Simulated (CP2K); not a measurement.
# Inner-shell spectrum of 2-vinylfuran, part 2 of 2

Wanted: line positions and strengths at the O K edge of 2-vinylfuran.

CP2K 2026.2; core excitations of 2-vinylfuran by linear-response TDDFT with core-valence separation.

So far. Step 4 (GW2X correction, O K edge): Against PBEh(45%) in aug-cc-pVDZ, the leading line moves by +4.37 eV, to 534.72 eV. Step 5 (Another functional, O K edge): Against PBEh(45%) in aug-cc-pVDZ, the leading line moves by -19.46 eV, to 510.89 eV; the strength of O7's goes from 0.0252 to 0.0084, so the two may not be the same state. The next line of O7 over the strength cut lies 1.70 eV higher, against 3.16.

### Step 6. Another basis, O K edge

Level of this step: core excitations by linear-response TDDFT with core-valence separation, all-electron GAPW, PBEh(45%) (CP2K).

Changed: basis from aug-cc-pVDZ to pc-1.

File run.inp:

```
&GLOBAL
  PROJECT mol
  RUN_TYPE ENERGY
  PRINT_LEVEL LOW
  PREFERRED_DIAG_LIBRARY SCALAPACK
&END GLOBAL
&FORCE_EVAL
  &DFT
    BASIS_SET_FILE_NAME EMSL_BASIS_SETS
    POTENTIAL_FILE_NAME POTENTIAL
    AUTO_BASIS RI_XAS MEDIUM
    CHARGE 0
    &MGRID
      CUTOFF 300
      REL_CUTOFF 50
      NGRIDS 5
    &END MGRID
    &QS
      METHOD GAPW
    &END QS
    &POISSON
      PERIODIC NONE
      PSOLVER WAVELET
    &END POISSON
    &SCF
      SCF_GUESS ATOMIC
      EPS_SCF 1.0E-07
      MAX_SCF 60
    &END SCF
    &XC
      &XC_FUNCTIONAL
        &HYB_GGA_XC_PBEH
          _BETA 0.45
        &END HYB_GGA_XC_PBEH
      &END XC_FUNCTIONAL
      &HF
        FRACTION 0.45
        &MEMORY
          MAX_MEMORY 4800
        &END MEMORY
      &END HF
    &END XC
    &XAS_TDP
      &DONOR_STATES
        DEFINE_EXCITED BY_INDEX
        ATOM_LIST 7
        STATE_TYPES 1s
        N_SEARCH 7
        LOCALIZE
      &END DONOR_STATES
      TAMM_DANCOFF T
      N_EXCITED 30
      GRID O 150 200
      &KERNEL
        RI_REGION 3
        &XC_FUNCTIONAL
          &HYB_GGA_XC_PBEH
            _BETA 0.45
          &END HYB_GGA_XC_PBEH
        &END XC_FUNCTIONAL
        &EXACT_EXCHANGE
          FRACTION 0.45
        &END EXACT_EXCHANGE
      &END KERNEL
    &END XAS_TDP
    &LOCALIZE
    &END LOCALIZE
  &END DFT
  &SUBSYS
    &CELL
      ABC 15 15 15
      PERIODIC NONE
    &END CELL
    &TOPOLOGY
      &CENTER_COORDINATES
      &END CENTER_COORDINATES
    &END TOPOLOGY
    &COORD
      C    -2.506964    0.199663    0.043825
      C    -1.444217   -0.582641    0.310132
      C    -0.059460   -0.234383    0.098684
      C     0.615351    0.867756   -0.382796
      C     2.007544    0.562874   -0.330813
      C     2.107472   -0.703329    0.179208
      O     0.863712   -1.210755    0.446953
      H    -3.518830   -0.152654    0.236436
      H    -2.399654    1.203087   -0.369337
      H    -1.601294   -1.580394    0.725795
      H     0.163442    1.789218   -0.732206
      H     2.832478    1.199478   -0.631355
      H     2.940421   -1.357919    0.405475
    &END COORD
    &KIND C
      BASIS_SET pc-1
      POTENTIAL ALL
    &END KIND
    &KIND O
      BASIS_SET pc-1
      POTENTIAL ALL
    &END KIND
    &KIND H
      BASIS_SET pc-1
      POTENTIAL ALL
    &END KIND
  &END SUBSYS
&END FORCE_EVAL
```

Command:

```sh
$ OMP_NUM_THREADS=2 cp2k.psmp -i run.inp -o run.out
```

Numbers of over 12 decimals in the logs are rounded to 6 here.

The program printed:

```text
 [... SCF ...]
 Total energy:                                              -307.019651
 [...]
  # Start of calculations for donor state of type 1s for atom   7 of kind O
    The following localized MO(s) have been associated with the donor state(s)
    based on the overlap with the components of a minimal STO basis:
                                             Spin   MO index     overlap(sum)
                                                1          1          0.99845
    The next best overlap for spin 1 is 0.00000 for MO with index    1
    Mulliken population analysis retricted to the associated MO(s) yields:
                                                  Spin  MO index     charge
                                                     1         1      0.999
    Calculations done:
    First singlet XAS excitation energy (eV):                529.613288
  !===========================================================================!
  !     End of TDDFPT driven X-rays absorption spectroscopy calculations      !
  !===========================================================================!
 ENERGY| Total FORCE_EVAL ( QS ) energy [hartree]           -307.019651
```

The job ended after 59 s (2 threads of Arm Neoverse V1, shared host; peak memory 1.8 GiB).

Against PBEh(45%) in aug-cc-pVDZ, the leading line moves by -0.74 eV, to 529.61 eV; the strength of O7's goes from 0.0252 to 0.0263. The next line of O7 over the strength cut lies 3.35 eV higher, against 3.16.

```
              atom  energy (eV)  states  strength, one atom
O7 (bonded to 2 C)       529.61       1              0.0263
                         532.96       1              0.0020
                         533.60       1              0.0243
                         533.97       1              0.0403
```

### Step 7. Full TDDFT, O K edge

Changed: the Tamm–Dancoff approximation dropped. The orbitals of the earlier run with this functional and basis are copied in, so most of the SCF is skipped.

File run.inp:

```
&GLOBAL
  PROJECT mol
  RUN_TYPE ENERGY
  PRINT_LEVEL LOW
  PREFERRED_DIAG_LIBRARY SCALAPACK
&END GLOBAL
&FORCE_EVAL
  &DFT
    BASIS_SET_FILE_NAME EMSL_BASIS_SETS
    POTENTIAL_FILE_NAME POTENTIAL
    AUTO_BASIS RI_XAS MEDIUM
    CHARGE 0
    &MGRID
      CUTOFF 300
      REL_CUTOFF 50
      NGRIDS 5
    &END MGRID
    &QS
      METHOD GAPW
    &END QS
    &POISSON
      PERIODIC NONE
      PSOLVER WAVELET
    &END POISSON
    &SCF
      SCF_GUESS RESTART
      EPS_SCF 1.0E-07
      MAX_SCF 60
    &END SCF
    &XC
      &XC_FUNCTIONAL
        &HYB_GGA_XC_PBEH
          _BETA 0.45
        &END HYB_GGA_XC_PBEH
      &END XC_FUNCTIONAL
      &HF
        FRACTION 0.45
        &MEMORY
          MAX_MEMORY 4800
        &END MEMORY
      &END HF
    &END XC
    &XAS_TDP
      &DONOR_STATES
        DEFINE_EXCITED BY_INDEX
        ATOM_LIST 7
        STATE_TYPES 1s
        N_SEARCH 7
        LOCALIZE
      &END DONOR_STATES
      TAMM_DANCOFF F
      N_EXCITED 30
      GRID O 150 200
      &KERNEL
        RI_REGION 3
        &XC_FUNCTIONAL
          &HYB_GGA_XC_PBEH
            _BETA 0.45
          &END HYB_GGA_XC_PBEH
        &END XC_FUNCTIONAL
        &EXACT_EXCHANGE
          FRACTION 0.45
        &END EXACT_EXCHANGE
      &END KERNEL
    &END XAS_TDP
    &LOCALIZE
    &END LOCALIZE
  &END DFT
  &SUBSYS
    &CELL
      ABC 15 15 15
      PERIODIC NONE
    &END CELL
    &TOPOLOGY
      &CENTER_COORDINATES
      &END CENTER_COORDINATES
    &END TOPOLOGY
    &COORD
      C    -2.506964    0.199663    0.043825
      C    -1.444217   -0.582641    0.310132
      C    -0.059460   -0.234383    0.098684
      C     0.615351    0.867756   -0.382796
      C     2.007544    0.562874   -0.330813
      C     2.107472   -0.703329    0.179208
      O     0.863712   -1.210755    0.446953
      H    -3.518830   -0.152654    0.236436
      H    -2.399654    1.203087   -0.369337
      H    -1.601294   -1.580394    0.725795
      H     0.163442    1.789218   -0.732206
      H     2.832478    1.199478   -0.631355
      H     2.940421   -1.357919    0.405475
    &END COORD
    &KIND C
      BASIS_SET aug-cc-pVDZ
      POTENTIAL ALL
    &END KIND
    &KIND O
      BASIS_SET aug-cc-pVDZ
      POTENTIAL ALL
    &END KIND
    &KIND H
      BASIS_SET aug-cc-pVDZ
      POTENTIAL ALL
    &END KIND
  &END SUBSYS
&END FORCE_EVAL
```

The program printed:

```text
 [... SCF ...]
 Total energy:                                              -307.126329
 [...]
  # Start of calculations for donor state of type 1s for atom   7 of kind O
    The following localized MO(s) have been associated with the donor state(s)
    based on the overlap with the components of a minimal STO basis:
                                             Spin   MO index     overlap(sum)
                                                1          1          0.99500
    The next best overlap for spin 1 is 0.00000 for MO with index    1
    Mulliken population analysis retricted to the associated MO(s) yields:
                                                  Spin  MO index     charge
                                                     1         1      0.995
    Calculations done:
    First singlet XAS excitation energy (eV):                530.353881
  !===========================================================================!
  !     End of TDDFPT driven X-rays absorption spectroscopy calculations      !
  !===========================================================================!
 ENERGY| Total FORCE_EVAL ( QS ) energy [hartree]           -307.126329
```

Wall time 31 s (2 threads); peak memory 2.8 GiB.

Against PBEh(45%) in aug-cc-pVDZ, the leading lines stay where they were.

### Step 8. A changed run, O K edge

In this try the input is made faulty on purpose, to show what that does.

File run.inp:

```
&GLOBAL
  PROJECT mol
  RUN_TYPE ENERGY
  PRINT_LEVEL LOW
  PREFERRED_DIAG_LIBRARY SCALAPACK
&END GLOBAL
&FORCE_EVAL
  &DFT
    BASIS_SET_FILE_NAME EMSL_BASIS_SETS
    POTENTIAL_FILE_NAME POTENTIAL
    AUTO_BASIS RI_XAS MEDIUM
    CHARGE 0
    &MGRID
      CUTOFF 300
      REL_CUTOFF 50
      NGRIDS 5
    &END MGRID
    &QS
      METHOD GAPW
    &END QS
    &POISSON
      PERIODIC NONE
      PSOLVER WAVELET
    &END POISSON
    &SCF
      SCF_GUESS ATOMIC
      EPS_SCF 1.0E-07
      MAX_SCF 60
    &END SCF
    &XC
      &XC_FUNCTIONAL
        &HYB_GGA_XC_PBEH
          _BETA 0.45
        &END HYB_GGA_XC_PBEH
      &END XC_FUNCTIONAL
      &HF
        FRACTION 0.45
        &MEMORY
          MAX_MEMORY 4800
        &END MEMORY
      &END HF
    &END XC
    &XAS_TDP
      &DONOR_STATES
        DEFINE_EXCITED BY_INDEX
        ATOM_LIST 7
        STATE_TYPES 1s
        N_SEARCH 7
        LOCALIZE
      &END DONOR_STATES
      TAMM_DANCOFF T
      N_EXCITED 30
      GRID O 150 200
      &KERNEL
        RI_REGION 3
        &XC_FUNCTIONAL
          &HYB_GGA_XC_PBEH
            _BETA 0.45
          &END HYB_GGA_XC_PBEH
        &END XC_FUNCTIONAL
        &EXACT_EXCHANGE
          FRACTION 0.45
        &END EXACT_EXCHANGE
      &END KERNEL
    &END XAS_TDP
    &LOCALIZE
    &END LOCALIZE
  &END DFT
  &SUBSYS
    &CELL
      ABC 15 15 15
      PERIODIC NONE
    &END CELL
    &TOPOLOGY
      &CENTER_COORDINATES
      &END CENTER_COORDINATES
    &END TOPOLOGY
    &COORD
      C    -2.506964    0.199663    0.043825
      C    -1.444217   -0.582641    0.310132
      C    -0.059460   -0.234383    0.098684
      C     0.615351    0.867756   -0.382796
      C     2.007544    0.562874   -0.330813
      C     2.107472   -0.703329    0.179208
      O     0.863712   -1.210755    0.446953
      H    -3.518830   -0.152654    0.236436
      H    -2.399654    1.203087   -0.369337
      H    -1.601294   -1.580394    0.725795
      H     0.163442    1.789218   -0.732206
      H     2.832478    1.199478   -0.631355
      H     2.940421   -1.357919    0.405475
    &END COORD
    &KIND C
      BASIS_SET 3-21G*
      POTENTIAL ALL
    &END KIND
    &KIND O
      BASIS_SET 3-21G*
      POTENTIAL ALL
    &END KIND
    &KIND H
      BASIS_SET 3-21G*
      POTENTIAL ALL
    &END KIND
  &END SUBSYS
&END FORCE_EVAL
```

The program printed:

```text
 [... SCF ...]
 Total energy:                                              -305.396561
 [...]
  # Start of calculations for donor state of type 1s for atom   7 of kind O
    The following localized MO(s) have been associated with the donor state(s)
    based on the overlap with the components of a minimal STO basis:
                                             Spin   MO index     overlap(sum)
                                                1          1          0.99541
    The next best overlap for spin 1 is 0.00000 for MO with index    1
    Mulliken population analysis retricted to the associated MO(s) yields:
                                                  Spin  MO index     charge
                                                     1         1      0.996
    Calculations done:
    First singlet XAS excitation energy (eV):                527.855898
  !===========================================================================!
  !     End of TDDFPT driven X-rays absorption spectroscopy calculations      !
  !===========================================================================!
 ENERGY| Total FORCE_EVAL ( QS ) energy [hartree]           -305.396561
```

Elapsed: 50 s, on 2 threads; peak memory 1.8 GiB.

The input has a fault: the basis is far too small. Against PBEh(45%) in aug-cc-pVDZ, the leading line moves by -2.49 eV, to 527.86 eV. The next line of O7 over the strength cut lies 3.66 eV higher, against 3.16.

```
              atom  energy (eV)  states  strength, one atom
O7 (bonded to 2 C)       527.86       1              0.0252
                         531.52       1              0.0020
                         531.88       1              0.0275
                         532.36       1              0.0450
```

### Step 9. The O K edge level by level

```
           level  exact exchange (%)  O7 (eV)
             PBE                   0   510.89
       PBEh(45%)                  45   530.35
PBEh(45%) + GW2X                  45   534.72
```

Leading lines.

### Step 10. Summary of results

| Item | Value |
| --- | --- |
| O 1s ionisation energy, PBEh(45%) + GW2X | O7 539.33 eV |
| O K edge, leading lines, PBEh(45%) + GW2X | O7 534.72 eV |

What this shows: At the O K edge the leading line of O7 moves from 510.9 eV (PBE) to 530.4 eV (PBEh(45%)); with GW2X it lies at 534.7 eV (PBEh(45%)). Lines are vertical, at one geometry, with no vibrational structure. GW2X ionisation energies and lines can be off by 1 to 2 eV either way, and a good line position may hide errors that cancel. These values hold no scalar relativity, about 0.4 eV for O 1s. Rydberg lines, and the discretised continuum above threshold, depend on the basis and the box.

[Banner, clock and machine lines of the logs are left out without a mark of their own.]

[Logs are printed without paths, hosts, clocks, repeated set-up lines and the standing remarks that a program may print on its own settings, such as how far it seeks lower states.]

[Hosts, paths, dates, database ids (printed as entryN), source tags and the programs' standing remarks are cut or masked in the printed files.]
